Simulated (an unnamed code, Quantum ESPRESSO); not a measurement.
# 2H-MoSSe, 2 layers, AA' stacking: the dipole at a withheld member of a series

Method. Quantum ESPRESSO 7.5, PBE, GBRV ultrasoft. Cell and atoms are relaxed without a field with a D3(BJ) correction and then held. Sawtooth field with dipole correction, 17 Å of vacuum in the starting cell, Fermi-Dirac smearing of 0.002 Ry; bands along a path at each field. The series steps the field along the normal.

| field along the normal | dipole (e Å) |
| --- | --- |
| 0 V/Å | −0.070 |
| 0.05 V/Å | −0.043 |
| 0.1 V/Å | −0.016 |
| 0.2 V/Å | 0.038 |
| 0.3 V/Å | 0.091 |

**Question.** What is the dipole at 0.4 V/Å?

By hand: The rows at 0.2 V/Å and 0.3 V/Å give a slope of (0.091 − (0.038))/(0.3 − (0.2)) = 0.53, so a straight line gives 0.144 e Å. A parabola through these and the row at 0.1 V/Å gives 0.143 e Å.

**Check.** 0.145 e Å. The line misses by −0.001 and the parabola by −0.002 e Å. Both misses are under 5 % of the step from the nearer row.

**Limits.** Ions are held; semilocal gaps are too small; in strong fields empty levels can belong to the vacuum; one stacking. Members without a usable value, or on the other side of zero field or charge, are not listed.

Measured cost of this study's runs, whether or not they are used above (PBE, MoSeS, 6 atoms), all on 4 MPI ranks of Arm Neoverse V1, shared host:

| program | run | k-mesh | cutoff | runs | wall time |
| --- | --- | --- | --- | --- | --- |
| Quantum ESPRESSO's pw.x | SCF | 12×12×1 | 40 Ry | 11 | 2.1 to 4.4 min each |
| Quantum ESPRESSO's pp.x | post-processing | – | – | 11 | 1.2 s each |
| Quantum ESPRESSO's pw.x | bands at fixed density | – | 40 Ry | 11 | 55 to 58 s each |

Each time is that of one step. Some steps read the files of earlier runs, which need not all be listed here.
